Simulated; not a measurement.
# Electron scattering at the Σ3 (112) boundary in fcc Rh, starting shift (0, 0.5)

Aim: the relaxed structure and the specific resistance of the Σ3 (112) boundary in fcc Rh, starting shift (0, 0.5).

Method: plane-wave DFT, PBE, PAW files; relaxation of a bicrystal slab with its lowest layers held; PAW set soft_1, in the first sound run; inputs show where later runs differ.

### Step 1. The starting structure

The cell holds 26 atoms: 26 Rh. Its edges and angles: a = 2.689 Å, b = 6.587 Å, c = 30.431 Å, α = 90.0°, β = 90.0°, γ = 90.0°. It derives from Rh. built on the (1 1 2) plane; 0 overlapping atoms removed and the grains opened by 0.8 Å. Vacuum lies along c.

### Step 2. Relaxing the bicrystal

The boundary is built by mirroring the lower grain in the boundary plane and removing any atoms that overlap. A thin bicrystal slab is relaxed first, with the lowest layers held and the upper grain free to shift and open.

Input file input.yaml:

```yaml
crystal:
  lattice:
    - [2.6891977995, 0.0, 0.0]
    - [0.0, 6.5871624263, 0.0]
    - [0.0, 0.0, 30.4313088808]
  atoms:
    - { symbol: Rh, position: [0.9999999998, 0.3333333334, 0.1643044675] }
    - { symbol: Rh, position: [0.4999999998, 0.0, 0.1898145282] }
    - { symbol: Rh, position: [0.9999999999, 0.6666666667, 0.2153245889] }
    - { symbol: Rh, position: [0.4999999999, 0.3333333334, 0.2408346496] }
    - { symbol: Rh, position: [0.9999999999, 0.0, 0.2663447103] }
    - { symbol: Rh, position: [0.4999999999, 0.6666666667, 0.291854771] }
    - { symbol: Rh, position: [0.9999999999, 0.3333333334, 0.3173648317] }
    - { symbol: Rh, position: [0.4999999999, 0.0, 0.3428748924] }
    - { symbol: Rh, position: [1.0, 0.6666666667, 0.3683849531] }
    - { symbol: Rh, position: [0.5, 0.3333333333, 0.3938950138] }
    - { symbol: Rh, position: [0.0, 0.0, 0.4194050745] }
    - { symbol: Rh, position: [0.0, 0.5, 0.4456937893] }
    - { symbol: Rh, position: [0.5, 0.8333333333, 0.47120385] }
    - { symbol: Rh, position: [1.0, 0.1666666667, 0.4967139107] }
    - { symbol: Rh, position: [0.4999999999, 0.5, 0.5222239713] }
    - { symbol: Rh, position: [0.9999999999, 0.8333333334, 0.547734032] }
    - { symbol: Rh, position: [0.4999999999, 0.1666666667, 0.5732440927] }
    - { symbol: Rh, position: [0.9999999999, 0.5, 0.5987541534] }
    - { symbol: Rh, position: [0.4999999999, 0.8333333334, 0.6242642141] }
    - { symbol: Rh, position: [0.9999999999, 0.1666666667, 0.6497742748] }
    - { symbol: Rh, position: [0.4999999998, 0.5, 0.6752843355] }
    - { symbol: Rh, position: [0.9999999998, 0.8333333334, 0.7007943962] }
    - { symbol: Rh, position: [0.4999999998, 0.1666666667, 0.7263044569] }
    - { symbol: Rh, position: [0.9999999998, 0.5000000001, 0.7518145176] }
    - { symbol: Rh, position: [0.4999999998, 0.8333333334, 0.7773245783] }
    - { symbol: Rh, position: [0.9999999997, 0.1666666667, 0.802834639] }
kpoints:
  mp_grid: { grid: [9, 4, 1] }
hamiltonian:
  xc: pbe
  pseudopotentials: { kind: paw, paw: { folder: soft_1 } }
scf:
  occupations: { method: fermi_dirac, width: 0.1 }
relax:
  f_tol: 0.03
  max_steps: 80
  constraints: [{ sites: [0, 1, 2, 3] }]
```

Command:

```bash
dft run input.yaml --threads 4 --pin off --max-ram 15360MiB --backend cpu --events-out ev --progress --plain --runs-dir out
```

Numbers of over 12 decimals in the logs are rounded to 6 here.

Log:

```text
Engine: dft, aarch64-unknown-linux-gnu
Pseudopotentials: kind: paw
Pseudopotential: Rh, paw, valence charge 17, recommended cutoff 420 eV (normal), soft_1/Rh.paw
Functional definition: PBE
  parameter kappa = 0.804
  parameter beta = 0.066725
  exchange = pbe_x(kappa = kappa, mu = beta*pi^2/3)
  correlation = pbe_c(beta = beta)
Crystal: 26 atoms, lattice volume = 539.066 Å³
Basis set: ecut = 420 eV, 10571 PW (Γ), exchange–correlation on 36×90×432 points (8 copies of the dense FFT grid, shifted against one another)
Bands: 266, of which v1, the nominal top of the filled ones, is band 221 counted from 1 (220 counted from 0)
Symmetry: 2 space group operations
Space group: Pm (ITA 6), of the structure as read, at distance tolerance 8.1e-5 Å
k-points: 15 of 36 (time reversal used)
Non-local potential: Rh, projectors of the file, l = 0: 3, l = 1: 2, l = 2: 2, l = 3: 1
PAW form: soft (Blöchl's): semilocal exchange-correlation on the pseudo side does not see the compensation charge
PAW one-centre angular grid: Rh, 590 points (default); XC on 64 Gauss nodes
Initial density: superposition of atomic densities (neutral atoms: chi_scale 0, normalization atom)
Initial wavefunctions: pseudopotential atomic-orbital guess
Functional: x = pbe(κ = 0.804, μ = 0.219515), c = pbe(β = 0.066725)
SCF iter   1: F=—  HF=-166480.763365 eV  |F-HF|=—  |Δ(HF+E_count)|=         —  Δρ=8.47e-2  dr2=5.79e1  ethr=3.10e-3  ⟨swp⟩=6.0  Hψ=13738  notcnv=0  defer=87
preconditioner: auto → LDOS  [metal: Δε(μ)=0.004 eV  Ē_g=6.012 eV  σ=0.100 eV  W_gap=0.01  n_scr=154 (ndim 8)  ℏωp=24.5 eV  f_vac=0.301  D(μ)=35.41/eV (n_scr^D=400)  β→1.0]
SCF iter   2: F=—  HF=-166486.837515 eV  |F-HF|=—  |Δ(HF+E_count)|=    6.07e0  Δρ=1.05e-1  dr2=5.73e1  ethr=3.10e-3  ⟨swp⟩=3.0  Hψ=10649  notcnv=0  defer=160
SCF iter   3: F=—  HF=-166469.704183 eV  |F-HF|=—  |Δ(HF+E_count)|=    1.71e1  Δρ=1.69e-2  dr2=1.40e0  ethr=3.10e-3  ⟨swp⟩=2.0  Hψ=8269  notcnv=0  defer=209
SCF iter   4: F=—  HF=-166469.339044 eV  |F-HF|=—  |Δ(HF+E_count)|=   3.65e-1  Δρ=3.75e-3  dr2=2.25e-1  ethr=3.17e-4  ⟨swp⟩=3.1  Hψ=9707  notcnv=0  defer=199
SCF iter   5: F=—  HF=-166469.309681 eV  |F-HF|=—  |Δ(HF+E_count)|=   2.94e-2  Δρ=1.25e-3  dr2=1.74e-2  ethr=5.10e-5  ⟨swp⟩=2.0  Hψ=5681  notcnv=0  defer=199
SCF iter   6: F=—  HF=-166469.307968 eV  |F-HF|=—  |Δ(HF+E_count)|=   1.71e-3  Δρ=3.95e-4  dr2=2.44e-3  ethr=3.93e-6  ⟨swp⟩=3.1  Hψ=8287  notcnv=0  defer=199
SCF iter   7: F=—  HF=-166469.307867 eV  |F-HF|=—  |Δ(HF+E_count)|=   1.01e-4  Δρ=2.27e-4  dr2=4.59e-4  ethr=5.51e-7  ⟨swp⟩=2.1  Hψ=5580  notcnv=0  defer=199
SCF iter   8: F=—  HF=-166469.307791 eV  |F-HF|=—  |Δ(HF+E_count)|=   7.57e-5  Δρ=6.21e-5  dr2=6.85e-5  ethr=1.04e-7  ⟨swp⟩=2.1  Hψ=5659  notcnv=0  defer=199
SCF iter   9: F=-166469.307788 eV  HF=-166469.307797 eV  |F-HF|=8.40e-6  |Δ(HF+E_count)|=   5.58e-6  Δρ=3.15e-5  dr2=1.20e-5  ethr=5.09e-9  ⟨swp⟩=4.9  Hψ=12916  notcnv=0
SCF 1 converged in 9 iterations: F = -166469.307788 eV  dr2 = 1.20e-5
  greatest PAW one-centre occupation: 1.000 electrons in one spin orbital (limit 2), on the Rh atom at site 9 (counted from 0), in its partial waves of l = 0
relax step   1: F+E_penalty+E_count = -166469.30778835 eV  Δ(F+E_penalty+E_count) = +0.000e0 eV  max|allowed force component| = 3.691e0 eV/Å  Δτ_max = 0.0000 Å  (9 SCF iters, dr2 threshold 2.25e-5 eV, accepted)
Initial density: handed on by an earlier stage of this run
Initial wavefunctions: those handed on with the density
iter 1 solved again at ethr=1.17e-3 eV; its pass at ethr=3.10e-3 eV (dr2=5.19e0 eV) is discarded
SCF iter   1: F=—  HF=-166470.612287 eV  |F-HF|=—  |Δ(HF+E_count)|=         —  Δρ=1.75e-2  dr2=5.18e0  ethr=1.17e-3  ⟨swp⟩=1.2  Hψ=14928  notcnv=0  defer=183
preconditioner: auto → LDOS  [metal: Δε(μ)=0.008 eV  Ē_g=5.773 eV  σ=0.100 eV  W_gap=0.02  n_scr=154 (ndim 8)  ℏωp=24.5 eV  f_vac=0.300  D(μ)=38.37/eV (n_scr^D=430)  β→1.0]
SCF iter   2: F=—  HF=-166470.537718 eV  |F-HF|=—  |Δ(HF+E_count)|=   7.46e-2  Δρ=7.51e-3  dr2=1.17e0  ethr=1.17e-3  ⟨swp⟩=2.3  Hψ=5980  notcnv=0  defer=183
SCF iter   3: F=—  HF=-166470.502663 eV  |F-HF|=—  |Δ(HF+E_count)|=   3.51e-2  Δρ=6.10e-3  dr2=3.91e-1  ethr=2.65e-4  ⟨swp⟩=2.3  Hψ=6935  notcnv=0  defer=186
SCF iter   4: F=—  HF=-166470.425683 eV  |F-HF|=—  |Δ(HF+E_count)|=   7.70e-2  Δρ=9.54e-4  dr2=1.32e-2  ethr=8.85e-5  ⟨swp⟩=2.8  Hψ=7387  notcnv=0  defer=188
SCF iter   5: F=—  HF=-166470.423304 eV  |F-HF|=—  |Δ(HF+E_count)|=   2.38e-3  Δρ=2.23e-4  dr2=9.91e-4  ethr=2.99e-6  ⟨swp⟩=2.5  Hψ=6883  notcnv=0  defer=188
SCF iter   6: F=—  HF=-166470.423276 eV  |F-HF|=—  |Δ(HF+E_count)|=   2.78e-5  Δρ=8.08e-5  dr2=1.12e-4  ethr=2.24e-7  ⟨swp⟩=2.1  Hψ=5444  notcnv=0  defer=188
SCF iter   7: F=-166470.423280 eV  HF=-166470.423286 eV  |F-HF|=6.42e-6  |Δ(HF+E_count)|=   1.02e-5  Δρ=2.96e-5  dr2=8.94e-6  ethr=2.26e-8  ⟨swp⟩=2.9  Hψ=13043  notcnv=0
SCF 2 converged in 7 iterations: F = -166470.423280 eV  dr2 = 8.94e-6
relax step   2: F+E_penalty+E_count = -166470.42327999 eV  Δ(F+E_penalty+E_count) = -1.115e0 eV  max|allowed force component| = 6.738e-1 eV/Å  Δτ_max = 0.1942 Å  (7 SCF iters, dr2 threshold 1.00e-4 eV, accepted)
iter 1 solved again at ethr=1.96e-3 eV; its pass at ethr=3.10e-3 eV (dr2=8.66e0 eV) is discarded
SCF iter   1: F=—  HF=-166470.798427 eV  |F-HF|=—  |Δ(HF+E_count)|=         —  Δρ=1.89e-2  dr2=8.71e0  ethr=1.96e-3  ⟨swp⟩=1.0  Hψ=14896  notcnv=0  defer=167
preconditioner: auto → LDOS  [metal: Δε(μ)=0.009 eV  Ē_g=5.713 eV  σ=0.100 eV  W_gap=0.02  n_scr=154 (ndim 8)  ℏωp=24.5 eV  f_vac=0.294  D(μ)=38.99/eV (n_scr^D=430)  β→1.0]
SCF iter   2: F=—  HF=-166470.608818 eV  |F-HF|=—  |Δ(HF+E_count)|=   1.90e-1  Δρ=6.30e-3  dr2=2.81e-1  ethr=1.96e-3  ⟨swp⟩=2.0  Hψ=4394  notcnv=0  defer=167
SCF iter   3: F=—  HF=-166470.567108 eV  |F-HF|=—  |Δ(HF+E_count)|=   4.17e-2  Δρ=3.55e-3  dr2=1.14e-1  ethr=6.35e-5  ⟨swp⟩=2.4  Hψ=7648  notcnv=0  defer=179
SCF iter   4: F=—  HF=-166470.548465 eV  |F-HF|=—  |Δ(HF+E_count)|=   1.86e-2  Δρ=8.81e-4  dr2=8.57e-3  ethr=2.57e-5  ⟨swp⟩=2.2  Hψ=6407  notcnv=0  defer=179
SCF iter   5: F=—  HF=-166470.546581 eV  |F-HF|=—  |Δ(HF+E_count)|=   1.88e-3  Δρ=2.24e-4  dr2=7.40e-4  ethr=1.94e-6  ⟨swp⟩=2.9  Hψ=7102  notcnv=0  defer=187
SCF iter   6: F=—  HF=-166470.546589 eV  |F-HF|=—  |Δ(HF+E_count)|=   7.89e-6  Δρ=1.08e-4  dr2=1.18e-4  ethr=1.67e-7  ⟨swp⟩=2.1  Hψ=5774  notcnv=0  defer=187
SCF iter   7: F=-166470.546575 eV  HF=-166470.546585 eV  |F-HF|=1.01e-5  |Δ(HF+E_count)|=   3.71e-6  Δρ=2.63e-5  dr2=1.23e-5  ethr=6.42e-9  ⟨swp⟩=3.4  Hψ=14622  notcnv=0
SCF 3 converged in 7 iterations: F = -166470.546575 eV  dr2 = 1.23e-5
  greatest PAW one-centre occupation: 1.000 electrons in one spin orbital (limit 2), on the Rh atom at site 12 (counted from 0), in its partial waves of l = 0
relax step   3: F+E_penalty+E_count = -166470.54657535 eV  Δ(F+E_penalty+E_count) = -1.233e-1 eV  max|allowed force component| = 8.589e-2 eV/Å  Δτ_max = 0.1923 Å  (7 SCF iters, dr2 threshold 2.84e-5 eV, accepted)
SCF iter   1: F=—  HF=-166470.577737 eV  |F-HF|=—  |Δ(HF+E_count)|=         —  Δρ=5.75e-3  dr2=7.39e-1  ethr=1.88e-3  ⟨swp⟩=3.9  Hψ=7820  notcnv=0  defer=187
preconditioner: auto → LDOS  [metal: Δε(μ)=0.002 eV  Ē_g=5.698 eV  σ=0.100 eV  W_gap=0.01  n_scr=154 (ndim 8)  ℏωp=24.5 eV  f_vac=0.292  D(μ)=39.58/eV (n_scr^D=438)  β→1.0]
SCF iter   2: F=—  HF=-166470.563971 eV  |F-HF|=—  |Δ(HF+E_count)|=   1.38e-2  Δρ=2.16e-3  dr2=8.59e-2  ethr=1.67e-4  ⟨swp⟩=1.8  Hψ=5036  notcnv=0  defer=187
SCF iter   3: F=—  HF=-166470.556926 eV  |F-HF|=—  |Δ(HF+E_count)|=   7.05e-3  Δρ=1.52e-3  dr2=2.05e-2  ethr=1.94e-5  ⟨swp⟩=2.5  Hψ=7471  notcnv=0  defer=187
SCF iter   4: F=—  HF=-166470.553497 eV  |F-HF|=—  |Δ(HF+E_count)|=   3.43e-3  Δρ=3.91e-4  dr2=1.50e-3  ethr=4.64e-6  ⟨swp⟩=2.1  Hψ=5693  notcnv=0  defer=187
SCF iter   5: F=—  HF=-166470.553268 eV  |F-HF|=—  |Δ(HF+E_count)|=   2.28e-4  Δρ=8.90e-5  dr2=1.92e-4  ethr=3.40e-7  ⟨swp⟩=2.0  Hψ=6040  notcnv=0  defer=187
SCF iter   6: F=—  HF=-166470.553265 eV  |F-HF|=—  |Δ(HF+E_count)|=   3.10e-6  Δρ=2.97e-5  dr2=1.01e-5  ethr=4.34e-8  ⟨swp⟩=2.0  Hψ=6173  notcnv=0  defer=187
SCF iter   7: F=—  HF=-166470.553027 eV  |F-HF|=—  |Δ(HF+E_count)|=   2.38e-4  Δρ=1.06e-5  dr2=2.33e-6  ethr=2.28e-9  ⟨swp⟩=2.0  Hψ=5856  notcnv=0  defer=187
SCF iter   8: F=—  HF=-166470.553027 eV  |F-HF|=—  |Δ(HF+E_count)|=   2.86e-8  Δρ=3.19e-6  dr2=1.89e-7  ethr=5.27e-10  ⟨swp⟩=1.6  Hψ=4347  notcnv=0  defer=187
SCF iter   9: F=-166470.553027 eV  HF=-166470.553027 eV  |F-HF|=4.89e-9  |Δ(HF+E_count)|=   2.21e-8  Δρ=1.51e-6  dr2=1.38e-8  ethr=2.26e-11  ⟨swp⟩=4.3  Hψ=12567  notcnv=0
SCF 4 converged in 9 iterations: F = -166470.553027 eV  dr2 = 1.38e-8
relax step   4: F+E_penalty+E_count = -166470.55302745 eV  Δ(F+E_penalty+E_count) = -6.452e-3 eV  max|allowed force component| = 2.169e-2 eV/Å  Δτ_max = 0.0516 Å  (9 SCF iters, accepted)
SCF converged after 9 iterations
Free energy (F): -166470.553027 eV
Harris-Foulkes:  -166470.553027 eV  (|F-HF|=4.89e-9)
Internal energy: -166469.231114 eV  (E = F + TS)
E sigma→0 (E₀):  -166469.892071 eV
Entropy (-TS):   -1.321913 eV (-50.843 meV/atom)
Fermi energy:    13.197103 eV
--- Per-component energies (eV) ---
  E_band       = -6196.328765
  E_kinetic    = 13954.884358
  E_local      = -557204.017158  (includes V_loc(G=0)·N_el)
  E_nonlocal   = 7763.182032
  E_hartree    = 271687.415045
  E_xc         = -5235.957438
  E_vxc        = -6569.122707  (∫ρ·V_xc dr)
  E_paw        = -93688.941282  (= ΣΔE_a)
  E_vpaw       = -7516.078869  (= ΣTr[D̂ρ^β])
  E_aug_tail   = 0.001846  (compensation charges beyond the density's cutoff)
  E_ewald      = 196254.201482
  E_smearing   = -1.321913  (= −TS)
  E_closure    = -0.000000  (closes the sum)
  Σ components = -166470.553027   (vs F -166470.553027, Δ=0.00e0)
--- Forces (eV/Å), atoms counted from 1 ---
  atom   1  Rh     0.00000000    -0.17290886     0.55533711
  atom   2  Rh     0.00000000     0.13616034     0.07141934
  atom   3  Rh    -0.00000000     0.06541903    -0.25578055
  atom   4  Rh    -0.00000000    -0.02890688    -0.36068299
  atom   5  Rh     0.00000000    -0.00489257     0.00942274
  atom   6  Rh    -0.00000000     0.00262238    -0.01197176
  atom   7  Rh    -0.00000000    -0.00360588    -0.00811345
  atom   8  Rh    -0.00000000     0.00658030    -0.00778384
  atom   9  Rh     0.00000000     0.00389452    -0.00348335
  atom  10  Rh     0.00000000     0.00929530     0.00379048
  atom  11  Rh     0.00000000    -0.02168637     0.01350616
  atom  12  Rh     0.00000000    -0.01661368     0.01135802
  atom  13  Rh     0.00000000     0.02028200     0.00050681
  atom  14  Rh     0.00000000     0.00298309     0.00344103
  atom  15  Rh    -0.00000000     0.00451510    -0.00464044
  atom  16  Rh     0.00000000    -0.00557263    -0.00958083
  atom  17  Rh     0.00000000     0.00144708    -0.00777472
  atom  18  Rh     0.00000000    -0.00189095    -0.01909199
  atom  19  Rh     0.00000000    -0.00032513    -0.01601177
  atom  20  Rh    -0.00000000     0.00181445    -0.00977123
  atom  21  Rh    -0.00000000    -0.00190282    -0.00093932
  atom  22  Rh     0.00000000    -0.00110986     0.00668346
  atom  23  Rh     0.00000000     0.00317874     0.00716222
  atom  24  Rh     0.00000000    -0.00109213     0.01351493
  atom  25  Rh    -0.00000000    -0.00282846     0.01647095
  atom  26  Rh    -0.00000000     0.00515213     0.00303866
  max |Σ_I F_I| component: 2.56e-5 eV/Å
--- Relaxed structure (4 steps of the walk, 4 accepted, 0 SCFs on fresh bases) ---
  F+E_penalty+E_count = -166470.55302745 eV   max|allowed force component| = 2.169e-2 eV/Å
  atoms:
    - { symbol: Rh, position: [1.0, 0.333333, 0.164304] }
    - { symbol: Rh, position: [0.5, 0.0, 0.189815] }
    - { symbol: Rh, position: [1.0, 0.6666666667, 0.215325] }
    - { symbol: Rh, position: [0.5, 0.333333, 0.240835] }
    - { symbol: Rh, position: [1.0, -0.0041973, 0.266102] }
    - { symbol: Rh, position: [0.5, 0.664773, 0.292823] }
    - { symbol: Rh, position: [1.0, 0.332807, 0.316707] }
    - { symbol: Rh, position: [0.5, -0.00282221, 0.343426] }
    - { symbol: Rh, position: [1.0, 0.666220, 0.371207] }
    - { symbol: Rh, position: [0.5, 0.328323, 0.393251] }
    - { symbol: Rh, position: [-2.5298686243578785e-17, 0.00408726, 0.419661] }
    - { symbol: Rh, position: [-1.3225029274312536e-17, 0.506298, 0.455560] }
    - { symbol: Rh, position: [0.5, 0.829478, 0.482556] }
    - { symbol: Rh, position: [1.0, 0.167682, 0.503596] }
    - { symbol: Rh, position: [0.5, 0.497428, 0.531866] }
    - { symbol: Rh, position: [1.0, 0.832907, 0.558795] }
    - { symbol: Rh, position: [0.5, 0.166110, 0.582201] }
    - { symbol: Rh, position: [1.0, 0.498741, 0.609950] }
    - { symbol: Rh, position: [0.5, 0.833105, 0.635494] }
    - { symbol: Rh, position: [1.0, 0.167165, 0.660341] }
    - { symbol: Rh, position: [0.5, 0.499301, 0.687215] }
    - { symbol: Rh, position: [1.0, 0.830922, 0.711735] }
    - { symbol: Rh, position: [0.5, 0.168102, 0.736994] }
    - { symbol: Rh, position: [1.0, 0.501679, 0.765400] }
    - { symbol: Rh, position: [0.5, 0.833767, 0.787634] }
    - { symbol: Rh, position: [1.0, 0.161178, 0.811434] }
```

Run time: 6.3 min. Hardware: 4 threads of Arm Neoverse V1, shared host; peak memory 3.4 GiB.

Relaxation path:

| step | energy less that of the first step (eV) | largest force component (eV/Å) |
| --- | --- | --- |
| 1 | 0.0000 | 3.6907 |
| 2 | -1.1155 | 0.6738 |
| 3 | -1.2388 | 0.0859 |
| 4 | -1.2452 | 0.0217 |

The run keeps the 2 symmetry operations that it works with, so distortions that break them were not tested.

The atoms that moved most (Å):

| atom | dx | dy | dz | length |
| --- | --- | --- | --- | --- |
| Rh24 | 0.000 | 0.011 | 0.413 | 0.414 |
| Rh21 | 0.000 | -0.005 | 0.363 | 0.363 |
| Rh13 | 0.000 | -0.025 | 0.345 | 0.346 |
| Rh19 | 0.000 | -0.002 | 0.342 | 0.342 |
| Rh18 | 0.000 | -0.008 | 0.341 | 0.341 |
| Rh16 | 0.000 | -0.003 | 0.337 | 0.337 |
| Rh22 | 0.000 | -0.016 | 0.333 | 0.333 |
| Rh23 | 0.000 | 0.009 | 0.325 | 0.325 |

This step gave:

* free energy: -166470.5530 eV
* energy at zero smearing: -166469.8921 eV
* Fermi energy: 13.20 eV

The largest force component on a free atom ends at 0.022 eV/Å, under the tolerance of 0.03, after 4 steps.

(Continued in part 2 of 3.)

[Logs are printed without paths, hosts, clocks, repeated set-up lines and the standing remarks that a program may print on its own settings, such as how far it seeks lower states.]

[Hosts, paths, dates, database ids (printed as entryN), source tags and the programs' standing remarks are cut or masked in the printed files.]
